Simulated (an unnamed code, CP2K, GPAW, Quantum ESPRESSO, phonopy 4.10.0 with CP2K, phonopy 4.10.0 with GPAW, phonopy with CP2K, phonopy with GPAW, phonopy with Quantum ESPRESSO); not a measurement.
# NaCa (Pm-3m): modes at Γ in several programs, part 2 of 2

Wanted: relaxed cell and Γ modes of NaCa (Pm-3m), from more than one program.

Quantum ESPRESSO 7.5; DFT LDA, scalar-relativistic, plane waves, JTH PAW pseudopotentials (first level; the others are named where they enter).

So far, highest optical zone-centre mode (no LO-TO term) (cm⁻¹): step 5 (from forces to phonons, Quantum ESPRESSO LDA (own cell)) 159.

The structure was built from a prototype and need not be the compound's stable phase.

## Step 7: From forces to phonons, GPAW LDA

Level of this step: DFT LDA, scalar-relativistic, plane waves, GPAW PAW setups (phonopy 4.10.0 with GPAW).

Input file phonons.py:

```python
import numpy as np
import phonopy

ph = phonopy.load('phonopy_disp.yaml', produce_fc=False, is_nac=False)
f = np.load('forces.npy')
ph.forces = f - f.mean(axis=1, keepdims=True)
ph.produce_force_constants()
ph.symmetrize_force_constants()
ph.run_qpoints([[0, 0, 0]])
print('THz', np.round(ph.qpoints.frequencies[0], 3))
ph.set_irreps([0, 0, 0], degeneracy_tolerance=0.05)
ph.show_irreps()
```

Run with:

```bash
python phonons.py
```

Log:

```text
THz [-0.    -0.     0.     4.772  4.772  4.772]

-------------------------------
  Irreducible representations
-------------------------------
q-point: [0. 0. 0.]
Point group: m-3m
Point group at q-point: m-3m

Original rotation matrices:

     1         2         3         4         5         6
 --------  --------  --------  --------  --------  --------
  1  0  0  -1  0  0   0 -1  0   0  1  0  -1  0  0   1  0  0
  0  1  0   0 -1  0   1  0  0  -1  0  0   0 -1  0   0  1  0
  0  0  1   0  0 -1   0  0  1   0  0 -1   0  0  1   0  0 -1

     7         8         9        10        11        12
 --------  --------  --------  --------  --------  --------
  0  1  0   0 -1  0   1  0  0  -1  0  0   0 -1  0   0  1  0
 -1  0  0   1  0  0   0 -1  0   0  1  0  -1  0  0   1  0  0
  0  0  1   0  0 -1   0  0 -1   0  0  1   0  0 -1   0  0  1

    13        14        15        16        17        18
 --------  --------  --------  --------  --------  --------
 -1  0  0   1  0  0   0  1  0   0 -1  0   0  0  1   0  0 -1
  0  1  0   0 -1  0   1  0  0  -1  0  0   1  0  0  -1  0  0
  0  0 -1   0  0  1   0  0 -1   0  0  1   0  1  0   0 -1  0

    19        20        21        22        23        24
 --------  --------  --------  --------  --------  --------
  0  0  1   0  0 -1   0  0  1   0  0 -1   0  0  1   0  0 -1
  0 -1  0   0  1  0  -1  0  0   1  0  0   0  1  0   0 -1  0
  1  0  0  -1  0  0   0 -1  0   0  1  0  -1  0  0   1  0  0

    25        26        27        28        29        30
 --------  --------  --------  --------  --------  --------
  0  0 -1   0  0  1   0  0 -1   0  0  1   0  0 -1   0  0  1
  1  0  0  -1  0  0   0 -1  0   0  1  0  -1  0  0   1  0  0
  0 -1  0   0  1  0  -1  0  0   1  0  0   0  1  0   0 -1  0

    31        32        33        34        35        36
 --------  --------  --------  --------  --------  --------
  0  0 -1   0  0  1   0  1  0   0 -1  0   1  0  0  -1  0  0
[...]
37        38        39        40        41        42
 --------  --------  --------  --------  --------  --------
[...]
43        44        45        46        47        48
 --------  --------  --------  --------  --------  --------
[...]
Transformation matrix:

 1.000  0.000  0.000
 0.000  1.000  0.000
 0.000  0.000  1.000

Rotation matrices after transformation matrix:

     E         i        C4        S4       C4^2       sgh
 --------  --------  --------  --------  --------  --------
[...]
C4        S4       C4^2       sgh       C2        sgd
 --------  --------  --------  --------  --------  --------
[...]
C4^2       sgh       C2        sgd       C3        S6
 --------  --------  --------  --------  --------  --------
[...]
C2        sgd       C3        S6        C4        S4
 --------  --------  --------  --------  --------  --------
[...]
C3        S6        C2        sgd       C3        S6
 --------  --------  --------  --------  --------  --------
[...]
C4        S4        C3        S6        C4        S4
 --------  --------  --------  --------  --------  --------
[...]
0  1  0   0 -1  0   0  0  1   0  0 -1   0  0  1   0  0 -1
  1  0  0  -1  0  0   1  0  0  -1  0  0   0 -1  0   0  1  0

    C3        S6        C2        sgd       C3        S6
 --------  --------  --------  --------  --------  --------
  0 -1  0   0  1  0  -1  0  0   1  0  0   0 -1  0   0  1  0
  0  0  1   0  0 -1   0  0  1   0  0 -1   0  0 -1   0  0  1
 -1  0  0   1  0  0   0  1  0   0 -1  0   1  0  0  -1  0  0

    C2        sgd       C3        S6        C4        S4
 --------  --------  --------  --------  --------  --------
 -1  0  0   1  0  0   0  1  0   0 -1  0   1  0  0  -1  0  0
  0  0 -1   0  0  1   0  0 -1   0  0  1   0  0 -1   0  0  1
  0 -1  0   0  1  0  -1  0  0   1  0  0   0  1  0   0 -1  0

Character table:

  1 (  -0.000): T1u
    ( 3,   0.0) ( 3, 180.0) ( 1,   0.0) ( 1, 180.0) ( 1, 180.0) ( 1,   0.0)
    ( 1,   0.0) ( 1, 180.0) ( 1, 180.0) ( 1,   0.0) ( 1, 180.0) ( 1,   0.0)
    ( 1, 180.0) ( 1,   0.0) ( 1, 180.0) ( 1,   0.0) ( 0,   0.0) ( 0,   0.0)
    ( 1, 180.0) ( 1,   0.0) ( 0,   0.0) ( 0,   0.0) ( 1,   0.0) ( 1, 180.0)
    ( 0,   0.0) ( 0,   0.0) ( 1, 180.0) ( 1,   0.0) ( 0,   0.0) ( 0,   0.0)
    ( 1,   0.0) ( 1, 180.0) ( 0,   0.0) ( 0,   0.0) ( 1,   0.0) ( 1, 180.0)
    ( 0,   0.0) ( 0,   0.0) ( 1, 180.0) ( 1,   0.0) ( 0,   0.0) ( 0,   0.0)
    ( 1, 180.0) ( 1,   0.0) ( 0,   0.0) ( 0,   0.0) ( 1,   0.0) ( 1, 180.0)

  4 (   4.772): T1u
    ( 3,   0.0) ( 3, 180.0) ( 1,   0.0) ( 1, 180.0) ( 1, 180.0) ( 1,   0.0)
    ( 1,   0.0) ( 1, 180.0) ( 1, 180.0) ( 1,   0.0) ( 1, 180.0) ( 1,   0.0)
    ( 1, 180.0) ( 1,   0.0) ( 1, 180.0) ( 1,   0.0) ( 0,   0.0) ( 0,   0.0)
    ( 1, 180.0) ( 1,   0.0) ( 0,   0.0) ( 0,   0.0) ( 1,   0.0) ( 1, 180.0)
    ( 0,   0.0) ( 0,   0.0) ( 1, 180.0) ( 1,   0.0) ( 0,   0.0) ( 0,   0.0)
    ( 1,   0.0) ( 1, 180.0) ( 0,   0.0) ( 0,   0.0) ( 1,   0.0) ( 1, 180.0)
    ( 0,   0.0) ( 0,   0.0) ( 1, 180.0) ( 1,   0.0) ( 0,   0.0) ( 0,   0.0)
    ( 1, 180.0) ( 1,   0.0) ( 0,   0.0) ( 0,   0.0) ( 1,   0.0) ( 1, 180.0)
```

Numbers from this step:

```
highest optical zone-centre mode (no LO-TO term) : 159.2 cm⁻¹
lowest optical zone-centre mode                  : 159.2 cm⁻¹
```

No LO-TO term; unit eigenvectors of the mass-weighted matrix. Modes at Γ, with each element's share of the kinetic energy:

```tsv
mode	frequency (cm⁻¹)	symmetry	Ca %	Na %
1	0.0	T1u	64	36
2	0.0	T1u	64	36
3	0.0	T1u	64	36
4	159.2	T1u	36	64
5	159.2	T1u	36	64
6	159.2	T1u	36	64
```

The highest optical mode goes from 159.1 cm⁻¹ in the first level to 159.2 cm⁻¹ in the same cell.

## Step 8: The two compared: Quantum ESPRESSO LDA JTH PAW 50 (own cell) and GPAW LDA 650

Modes are matched by rank at each shared wavevector, so modes of unlike symmetry can be paired where their order differs.

Numbers from this step:

```
root-mean-square difference : 0.14 cm⁻¹
largest difference          : 0.14 cm⁻¹
```

Mode numbers are those of the first run; the acoustic modes at Γ are left out. Frequencies side by side, by row:

```tsv
q (reciprocal lattice)	mode	Quantum ESPRESSO LDA JTH PAW 50 (own cell) (cm⁻¹)	GPAW LDA 650 (cm⁻¹)
0 0 0	4	159.1	159.2
0 0 0	5	159.1	159.2
0 0 0	6	159.1	159.2
```

The largest difference on the solved modes is 0.14 cm⁻¹, 0.088 % of the first level's highest frequency.

## Step 9: Forces on displaced atoms, CP2K GFN1-xTB

Extended tight binding keeps a minimal basis and fitted matrix elements, to save cost against DFT; its parameters were fitted to molecules.

This step: GFN1-xTB tight binding, periodic (CP2K 2026.2).

Input file forces.py:

```python
import os
import numpy as np
from ase.io import read, write
from ase.calculators.cp2k import CP2K
from glob import glob

INP = '''&FORCE_EVAL
 &DFT
  &QS
   METHOD xTB
   EPS_DEFAULT 1E-12
   &XTB
    GFN_TYPE 1
    DO_EWALD T
    CHECK_ATOMIC_CHARGES F
   &END
  &END
  &POISSON
   &EWALD
    EWALD_TYPE SPME
    ALPHA 1.0
    GMAX 75
   &END
  &END
  &KPOINTS
   SCHEME MONKHORST-PACK 10 10 10
   GAMMA_CENTERED T
  &END
  &SCF
   EPS_SCF 1E-6
   SCF_GUESS ATOMIC
   ADDED_MOS 8
   &DIAGONALIZATION
   &END
   &MIXING
    METHOD BROYDEN_MIXING
    ALPHA 0.2
    NBUFFER 10
   &END
   &SMEAR
    METHOD FERMI_DIRAC
    ELECTRONIC_TEMPERATURE 1160
   &END
  &END
 &END
&END'''

def calculator(label):
    return CP2K(command='mpirun -n 4 cp2k.psmp -s', label=label, xc=None, basis_set=None, basis_set_file=None, potential_file=None,
                pseudo_potential=None, cutoff=None, max_scf=200, poisson_solver=None, stress_tensor=False, print_level='MEDIUM', inp=INP)

forces = []
for name in sorted(glob('POSCAR-*')):
    atoms = read(name, format='vasp')
    atoms.calc = calculator(name.replace('POSCAR', 'disp'))
    forces.append(atoms.get_forces())
    print(name, 'energy', round(atoms.get_potential_energy(), 6), 'eV  largest force', round(float(abs(forces[-1]).max()), 5), 'eV/A', flush=True)
    atoms.calc.close()
np.save('forces.npy', np.array(forces))
```

Input file POSCAR:

```
Ca Na
 1.0000000000000000
     4.1287809000000015    0.0000000000000000    0.0000000000000000
     0.0000000000000000    4.1287809000000015    0.0000000000000000
     0.0000000000000000    0.0000000000000000    4.1287809000000015
 Ca  Na 
   1   1
Direct
  0.0000000000000000  0.0000000000000000  0.0000000000000000
  0.5000000000000000  0.5000000000000000  0.5000000000000000
```

Input file displace.py:

```python
import phonopy
from phonopy.interface.calculator import read_crystal_structure, write_supercells_with_displacements

cell, info = read_crystal_structure('POSCAR', interface_mode='vasp')
ph = phonopy.Phonopy(cell, supercell_matrix=[1, 1, 1], primitive_matrix='P')
ph.generate_displacements(distance=0.03)
write_supercells_with_displacements('vasp', ph.supercell, ph.supercells_with_displacements)
ph.save('phonopy_disp.yaml')
print(len(ph.supercells_with_displacements), 'displaced supercells of', len(ph.supercell), 'atoms')
```

Run with:

```bash
python displace.py
python forces.py
```

Log:

```text
POSCAR-001 energy -24.181822 eV  largest force 0.00507 eV/A
POSCAR-002 energy -24.181822 eV  largest force 0.00507 eV/A
```

The largest force component is 0.0051 eV/Å.

## Step 10: From forces to phonons, CP2K GFN1-xTB

phonons.py is that of step 7.

Run with:

```bash
python phonons.py
```

Log:

```text
THz [-0.     0.     0.     1.682  1.682  1.682]

-------------------------------
  Irreducible representations
-------------------------------
q-point: [0. 0. 0.]
Point group: m-3m
Point group at q-point: m-3m

Original rotation matrices:

     1         2         3         4         5         6
 --------  --------  --------  --------  --------  --------
  1  0  0  -1  0  0   0 -1  0   0  1  0  -1  0  0   1  0  0
  0  1  0   0 -1  0   1  0  0  -1  0  0   0 -1  0   0  1  0
  0  0  1   0  0 -1   0  0  1   0  0 -1   0  0  1   0  0 -1

     7         8         9        10        11        12
 --------  --------  --------  --------  --------  --------
[...]
13        14        15        16        17        18
 --------  --------  --------  --------  --------  --------
[...]
37        38        39        40        41        42
[...]
43        44        45        46        47        48
[...]
Transformation matrix:

 1.000  0.000  0.000
 0.000  1.000  0.000
 0.000  0.000  1.000

[...]
C4        S4       C4^2       sgh       C2        sgd
[...]
C4^2       sgh       C2        sgd       C3        S6
[...]
C2        sgd       C3        S6        C4        S4
[...]
C3        S6        C2        sgd       C3        S6
[...]
C4        S4        C3        S6        C4        S4
[...]
C3        S6        C2        sgd       C3        S6
 --------  --------  --------  --------  --------  --------
[...]
C2        sgd       C3        S6        C4        S4
 --------  --------  --------  --------  --------  --------
[...]
0  0 -1   0  0  1   0  0 -1   0  0  1   0  0 -1   0  0  1
  0 -1  0   0  1  0  -1  0  0   1  0  0   0  1  0   0 -1  0

Character table:

  1 (  -0.000): T1u
    ( 3,   0.0) ( 3, 180.0) ( 1,   0.0) ( 1, 180.0) ( 1, 180.0) ( 1,   0.0)
    ( 1,   0.0) ( 1, 180.0) ( 1, 180.0) ( 1,   0.0) ( 1, 180.0) ( 1,   0.0)
    ( 1, 180.0) ( 1,   0.0) ( 1, 180.0) ( 1,   0.0) ( 0,   0.0) ( 0,   0.0)
[...]
4 (   1.682): T1u
[...]
( 0,   0.0) ( 0,   0.0) ( 1, 180.0) ( 1,   0.0) ( 0,   0.0) ( 0,   0.0)
    ( 1, 180.0) ( 1,   0.0) ( 0,   0.0) ( 0,   0.0) ( 1,   0.0) ( 1, 180.0)
```

Worked out from the results:

* highest optical zone-centre mode (no LO-TO term): 56.11 cm⁻¹
* lowest optical zone-centre mode: 56.11 cm⁻¹

No LO-TO term; unit eigenvectors of the mass-weighted matrix. The modes at Γ (shares of kinetic energy by element, %):

```tsv
mode	frequency (cm⁻¹)	symmetry	Ca %	Na %
1	0.0	T1u	64	36
2	0.0	T1u	64	36
3	0.0	T1u	64	36
4	56.1	T1u	36	64
5	56.1	T1u	36	64
6	56.1	T1u	36	64
```

The highest optical mode goes from 159 cm⁻¹ in the first level to 56 cm⁻¹ in the same cell, which was relaxed with LDA and not with GFN1-xTB.

## Step 11: Side by side: Quantum ESPRESSO LDA JTH PAW 50 (own cell) and CP2K GFN1-xTB

Numbers from this step:

| Quantity | Value |
| --- | --- |
| root-mean-square difference | 102.9 cm⁻¹ |
| largest difference | 102.9 cm⁻¹ |

Optical modes, paired by symmetry label. Frequencies side by side, by row:

```tsv
q (reciprocal lattice)	mode	Quantum ESPRESSO LDA JTH PAW 50 (own cell) (cm⁻¹)	CP2K GFN1-xTB (cm⁻¹)
0 0 0	4	159.1	56.11
0 0 0	5	159.1	56.11
0 0 0	6	159.1	56.11
```

The largest difference on the solved modes is 102.9 cm⁻¹, 65 % of the first level's highest frequency, on a mode that goes from 159 to 56 cm⁻¹.

## Step 12: All levels side by side

Results are set side by side.

Optical modes at the zone centre, no LO-TO term. Levels:

```tsv
level	volume (Å³/atom)	highest (cm⁻¹)	median (cm⁻¹)	lowest optical (cm⁻¹)	imaginary modes
Quantum ESPRESSO LDA JTH PAW 50 (own cell)	35.19	159.1	159.1	159.1	0
GPAW LDA 650	35.19	159.2	159.2	159.2	0
CP2K GFN1-xTB	35.19	56.1	56.1	56.1	0
```

The highest mode spans 56.1 to 159.2 cm⁻¹ over the rows.

## Step 13: Results

```json
{
  "space group after relaxation": "Pm-3m",
  "highest and lowest optical mode, Quantum ESPRESSO LDA JTH PAW 50 (own cell)": "159 and 159 cm⁻¹",
  "highest and lowest optical mode, GPAW LDA 650": "159 and 159 cm⁻¹",
  "highest and lowest optical mode, CP2K GFN1-xTB": "56 and 56 cm⁻¹",
  "highest optical zone-centre mode (no LO-TO term) (first level)": "159.1 cm⁻¹"
}
```

With Quantum ESPRESSO LDA the optical modes of NaCa at the zone centre lie at 159 cm⁻¹, so it is stable at Γ. In the first level's cell, GPAW LDA 650 misses Quantum ESPRESSO LDA JTH PAW 50 by 0.088 %, and CP2K GFN1-xTB, the farthest, misses it by 65 % of its highest frequency (root mean square). GPAW LDA 650 and CP2K GFN1-xTB stand 65 % apart by the same measure. Where modes are paired by rank, a crossing of modes can hide larger changes than these shares show. No row of the table has an imaginary mode at the zone centre; other wavevectors were not solved. Fitted and semiempirical models are trusted only near the systems that they were fitted to. These are harmonic frequencies at zero temperature: anharmonic shifts and linewidths and thermal expansion are left out. In a metal the frequencies hang on the k mesh and the smearing, most of all near Kohn anomalies. The runs are without spin polarisation, although the cell has an odd electron count or an open d or f shell, so a magnetic state was not tested. The unnamed code's run uses PAW files made for PBE under another functional. The structure is a hypothetical one, built on a prototype. The electrons are smeared by 0.0999611 and 0.1 eV in the forces, which acts like an electron temperature; in a metal or semimetal, modes can move by several per cent with it and with the k mesh.

[Host names and launcher messages were left out of these logs when they were recorded.]

[Logs are printed without paths, hosts, clocks, repeated set-up lines and the standing remarks that a program may print on its own settings, such as how far it seeks lower states.]

[Hosts, paths, dates, database ids (printed as entryN), source tags and the programs' standing remarks are cut or masked in the printed files.]
